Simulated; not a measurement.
## LiBe6Si (built on the sites of a database entry of LiCa6Ge): heat capacity C_V against temperature, fitted and tested on a withheld row

System: LiBe6Si (built on the sites of a database entry of LiCa6Ge), 1 Li, 6 Be and 1 Si in the cell, space group Fm-3m. Cell as run: a = 4.731, b = 4.731, c = 4.731 Å, angles 60.0, 60.0, 60.0°, 8 atoms. From the study “LiBe6Si (built on the sites of a database entry of LiCa6Ge): from the cell to its phonons”.

Method: DFT PBEsol, scalar-relativistic, plane waves, norm-conserving pseudopotentials. Settings shared by all rows: cutoff 1197.3 eV, 12×12×12 k-mesh, 2×2×2 q-mesh, Methfessel-Paxton occupations, smearing width 0.2 eV. The program's warnings: eigensolver not converged. The phonon runs are without spin polarisation, although the cell has an odd electron count. A phonon run warned that its eigensolver left some bands unconverged in a pass. The starting cell was built on a prototype and not taken from a measurement, so the phase need not exist. These are harmonic frequencies at zero temperature: anharmonic shifts, linewidths and thermal expansion are left out.

Harmonic thermodynamic functions per atom, from the density of states. Interpolated from a 2×2×2 q mesh.

Computed values, one withheld:

```csv
temperature (K),heat capacity C_V (J/mol-atom/K)
0,0.00
50,1.01
100,5.32
200,14.45
300,19.11
400,21.36
500,22.54
600,?
700,23.67
800,23.96
900,24.16
1000,24.30
```

Choose a law, fit it, and give the withheld heat capacity C_V (temperature = 600 K).

**Law.** At high temperature the harmonic heat capacity approaches 3R as C_V = 3R (1 − Θ²/20T² + b/T⁴), a parabola in 1/T², with Θ the second-moment Debye temperature. Only rows above 0.85 × 3R are used. In symbols, C_V = c0 + c1 w + c2 w², w = 10⁴/T², with heat capacity C_V in J/mol-atom/K.

**Fit.** Least squares on 6 rows gives c0 = 24.938, c1 = -64.5925 and c2 = 117.346.

```csv
temperature (K),w,computed,fit,computed − fit
400,0.0625,21.36,21.359,0.001
500,0.04,22.54,22.542,-0.002
700,0.020408,23.67,23.669,0.001
800,0.015625,23.96,23.957,0.003
900,0.012346,24.16,24.158,0.002
1000,0.01,24.30,24.304,-0.004
```

The intercept, 24.94, stands against 3R = 24.94 J/(mol K). From the linear term, Θ = √(−20 × 10⁴ c1 / c0) = 720 K.

**Prediction.** At temperature = 600 K, w = 0.027778, so the law predicts 23.234 J/mol-atom/K. The computed value is 23.23 J/mol-atom/K, within one unit of its last digit of the prediction. The row lies between fitted rows, so this is an interpolation. The miss is of the size of the rounding of the printed values.

Measured cost: 15 min on 8 threads of Arm Neoverse V2, shared host (DFPT phonons, PBEsol, LiBe6Si, 8 atoms, k-mesh 12×12×12, cutoff 1197.3 eV, q-mesh 2×2×2).

[Logs are printed without paths, hosts, clocks, repeated set-up lines and the standing remarks that a program may print on its own settings, such as how far it seeks lower states.]

[Hosts, paths, dates, database ids (printed as entryN), source tags and the programs' standing remarks are cut or masked in the printed files.]
